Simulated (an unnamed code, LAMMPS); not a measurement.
## Al55Cu45 (at. %) with crystalline order left by the classical run (74 atoms): a reference run and its variants

Density of this cell: 4.97 g/cm³. The cell holds 74 atoms: 41 Al and 33 Cu. Its edges and angles: a = 10.231 Å, b = 10.231 Å, c = 10.231 Å, α = 90.0°, β = 90.0°, γ = 90.0°. 74 atoms (41 Al, 33 Cu) placed at random at 4.42 g/cm³, melted at 1800 K for 10 ps at fixed volume with the EAM Al-Cu potential (Cai and Ye, Phys. Rev. B 54, 8398 (1996)). Quenched from 1800 K to 300 K at 5 K/ps and zero pressure, held 5 ps.

Geometry: as built.

Reference run: Kohn-Sham DFT, PBE, PAW (set soft_2), plane waves (unnamed code), cutoff 420 eV, k-mesh 2×2×2, fermi-dirac smearing of 0.1 eV.

- r.m.s. force component: 0.4399 eV/Å
- pressure: 0.01028 GPa
- spacing of highest filled and lowest empty level: 0.0083 eV
- SCF cycles: 10
- time: 3.9 min on 4 threads of Arm Neoverse V1, shared host

Variants, in no order:
A. cutoff 250 eV
B. functional RPBE
C. dispersion D4
D. Γ point alone
E. support functions low

Q: Order the variants from the smallest to the largest r.m.s. change of the forces.

E, C, B, A, D.

```tsv
variant	Δ force, r.m.s. (meV/Å)	share of r.m.s. force (%)
E. support functions low	1.00	0.228
C. dispersion D4	5.53	1.26
B. functional RPBE	28.6	6.50
A. cutoff 250 eV	78.7	17.9
D. Γ point alone	127	29.0
```

[Logs are printed without paths, hosts, clocks, repeated set-up lines and the standing remarks that a program may print on its own settings, such as how far it seeks lower states.]

[Hosts, paths, dates, database ids (printed as entryN), source tags and the programs' standing remarks are cut or masked in the printed files.]
